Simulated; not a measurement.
# The Ga2Se2 bilayer (AB) between two gates, part 2 of 2

Aim: screening and gap of the neutral Ga2Se2 bilayer (AB) between oppositely charged gates.

Plane-wave DFT, PBE-D3(BJ), built-in PAW (set soft_1); PAW set soft_1 (the session's first sound run).

So far, gap, the smaller of path and mesh (eV): step 3 (gated layer, displacement field 0) 1.50; step 4 (displacement field 0.905 V/nm) 1.50; step 5 (displacement field 1.81 V/nm) 1.48; step 6 (displacement field 2.71 V/nm) 1.44; step 7 (displacement field 3.62 V/nm) 1.39.

**8. Gated layer, displacement field -1.81 V/nm (continued)**

The density of states has structure finer than the step of the table below, so its rows give means over 0.2 eV, whole bins alone (the curve runs from -3 to 2.68 eV). Peaks (eV: height): -2.91: 13.6, -2.62: 13.9, -2.41: 10.7, -1.41: 8.08, -0.79: 3.74, 2.05: 11.0.

Density of states against energy, zero at the Fermi level of the run, which the smearing sets inside the gap; means over each step:

energy (eV), density of states (states/eV a cell) and a bar:
```
     -2.8        8.4 ##########################
     -2.6        9.7 ##############################
     -2.4        6.9 #####################
     -2.2        5.6 #################
     -2.0        4.5 ##############
     -1.8        3.5 ###########
     -1.6        2.9 #########
     -1.4        3.2 ##########
     -1.2        0.9 ###
     -1.0        0.9 ###
     -0.8        1.1 ###
     -0.6        0.0 
     -0.4        0.0 
     -0.2        0.0 
      0.0        0.0 
      0.2        0.0 
      0.4        0.0 
      0.6        0.0 
      0.8        0.1 
      1.0        1.5 #####
      1.2        2.1 #######
      1.4        4.3 #############
      1.6        6.8 #####################
      1.8        6.6 ####################
      2.0        7.8 ########################
      2.2        6.2 ###################
      2.4        3.5 ###########
```

The gap, the smaller of path and mesh, is 1.469 eV.

**9. The series together**

This step: plane-wave DFT, PBE-D3(BJ), built-in PAW (set soft_1); response to a displacement field between two gates; PAW set soft_1.

The potential behind each gate is read from every run and counted from the uncharged case.

Numbers from this step:

| Quantity | Value |
| --- | --- |
| electrostatic distance between the gates | 9.237 Å |
| geometric distance between the gates | 22.76 Å |

Electron's potential behind the upper gate less behind the lower, less the value without field. Step of the electron's potential energy between the gates against displacement field D/eps0:

```tsv
displacement field D/eps0 (V/nm)	step of the electron's potential energy between the gates (eV)
-1.81	-1.67
0.00	0
0.90	0.836
1.81	1.67
2.71	2.51
3.62	3.34
```

The smaller of the gaps on the path and on the k-mesh, counted as 0 under 0.03 eV. The gap by displacement field D/eps0:

```tsv
displacement field D/eps0 (V/nm)	gap (eV)
-1.81	1.47
0.00	1.50
0.90	1.50
1.81	1.48
2.71	1.44
3.62	1.39
```

By hand: 3.62 V/nm over the 22.76 Å between the sheets would give 8.24 V in vacuum; the run has 3.34 V, as over 9.23 Å.

**10. A changed input**

This step: plane-wave DFT, PBE-D3(BJ), built-in PAW.

An input spoilt on purpose, to show how the run answers: it repeats the earlier run at 0.905 V/nm with scf.occupations from method: fermi_dirac, width: 0.02585 removed, and scf.max_iter set to 80.

File input.yaml:

```yaml
crystal:
  lattice:
    - [3.7711313932, 0.0, 0.0]
    - [-1.8855656966, 3.2658955875, 0.0]
    - [0.0, 0.0, 54.9559129146]
  atoms:
    - { symbol: Se, position: [0.3333333333, 0.6666666667, 0.3839441269] }
    - { symbol: Ga, position: [0.0, 0.0, 0.4054308597] }
    - { symbol: Ga, position: [0.0, 0.0, 0.449920689] }
    - { symbol: Se, position: [0.3333333333, 0.6666666667, 0.4713407153] }
    - { symbol: Se, position: [0.6666666667, 0.3333333333, 0.5286397999] }
    - { symbol: Ga, position: [0.3333333333, 0.6666666667, 0.5500816698] }
    - { symbol: Ga, position: [0.3333333333, 0.6666666667, 0.5945696117] }
    - { symbol: Se, position: [0.6666666667, 0.3333333333, 0.6160558731] }
  periodic: [true, true, false]
  symmetry: { detect: true }
kpoints:
  mp_grid: { grid: [24, 24, 1] }
  band_path:
    path: [[0, 0, 0], [0.5, 0, 0], [0.33333333, 0.33333333, 0], [0, 0, 0]]
    npoints: 16
hamiltonian:
  xc: pbe
  dispersion: d3bj
  pseudopotentials: { kind: paw, paw: { folder: soft_1 } }
scf:
  convergence: { dr2_threshold: 1.0e-10 }
  max_iter: 80
output:
  forces: true
  eigenvalues: true
  write_potential: true
  write_density: true
  volumetric_format: npy
external_charges:
  - { charge: 0, barrier: 10, axis: 3, height: 37.356, sigma: 0.25 }
  - { charge: -0.006158, axis: 3, height: 38.856, sigma: 0.5 }
  - { charge: 0, barrier: 10, axis: 3, height: 17.6, sigma: 0.25 }
  - { charge: 0.006158, axis: 3, height: 16.1, sigma: 0.5 }
```

Started as:

```console
$ dft run input.yaml --threads 4 --pin off --max-ram 16384MiB --backend cpu --events-out ev --progress --plain --runs-dir out
```

Run time: 0.02 s. Hardware: 4 threads of Arm Neoverse V1, shared host; peak memory 0.023 GiB.

The input was rejected at the start.

The program's message: “Error: YAML parse error: `scf.occupations.method` is required: fixed only where the cell keeps a band gap throughout the run, explicit beside scf.occupations.values (under evaluate: without them), els …”

The fault put into the input: no occupation method.

**11. The same run with other settings**

This step: plane-wave DFT, PBE-D3(BJ), built-in PAW (set soft_1).

Another changed input: it repeats the earlier run at 0.905 V/nm with scf.occupations.method from fermi_dirac to methfessel_paxton and scf.occupations.width from 0.02585 to 0.005.

input.yaml, as its differences from that of step 10:

```diff
@@ -26,4 +26,4 @@
 scf:
+  occupations: { method: methfessel_paxton, width: 0.005 }
   convergence: { dr2_threshold: 1.0e-10 }
-  max_iter: 80
 output:
```

Run time: 3.5 min. Hardware: 4 threads; peak memory 2.5 GiB; 14 min of CPU time.

Numbers from this step:

```yaml
gap_on_the_k_mesh: 1.498 eV
gap_along_the_path: 1.499 eV
smallest_direct_gap_along_the_path: 1.547 eV
gap_the_smaller_of_path_and_mesh: 1.498 eV
potential_beyond_the_upper_barrier_and_gate_less_the_barrier_from_the_fermi_level: 5.067 eV
```

The electronic bands at the labelled points (eV, zero at the Fermi level of the run, which the smearing sets inside the gap):

```tsv
point	band 55	band 56	band 57	band 58	band 59	band 60	band 61	band 62
Γ	-1.59	-1.50	-1.50	-0.80	0.75	1.31	1.83	1.92
halfway	-2.28	-2.17	-1.42	-1.15	1.59	1.76	1.92	2.07
M	-2.81	-2.69	-2.41	-2.34	0.95	1.05	1.32	1.45
halfway	-2.79	-2.65	-2.40	-2.34	1.59	1.77	1.79	2.04
K	-2.78	-2.72	-2.50	-2.42	1.43	1.43	2.20	2.26
halfway	-2.79	-2.77	-1.43	-1.26	2.26	2.32	2.43	2.51
Γ	-1.59	-1.50	-1.50	-0.80	0.75	1.31	1.83	1.92
```

```tsv
quantity	this run	earlier run	difference
gap along the path (eV)	1.499	1.499	2.0e-6
smallest direct gap along the path (eV)	1.547	1.547	1.0e-6
gap on the k-mesh (eV)	1.498	1.498	8.0e-7
potential beyond the upper barrier and gate, less the barrier, from the Fermi level (eV)	5.067	5.023	0.044
```

What moves beyond 0.01 in its unit (for the dipole 0.5 % and 5e-5 e·Å): potential beyond the upper barrier and gate, less the barrier, from the Fermi level (+0.0436 eV).

**12. Results**

```
gap with uncharged gates                 : 1.50 eV
electrostatic distance between the gates : 9.24 Å
geometric distance between the gates     : 22.8 Å
gap at 3.62 V/nm                         : 1.39 eV
```

The gap goes from 1.50 to 1.39 eV at 3.6 V/nm. The layers screen the field: the voltage is that of a vacuum gap 13.5 Å narrower than the real distance. The gates are charged sheets behind model barriers, not atoms. Gaps are the smaller of those on the path and on the mesh; band edges between these points would make them smaller still. Spin-orbit coupling is left out.

[Logs are printed without paths, hosts, clocks, repeated set-up lines and the standing remarks that a program may print on its own settings, such as how far it seeks lower states.]

[Hosts, paths, dates, database ids (printed as entryN), source tags and the programs' standing remarks are cut or masked in the printed files.]

[Maps of the electrostatic potential energy from the program leave out the sawtooth potential of an applied field or a dipole correction, so their vacuum need not be flat; planar profiles and work functions include it.]
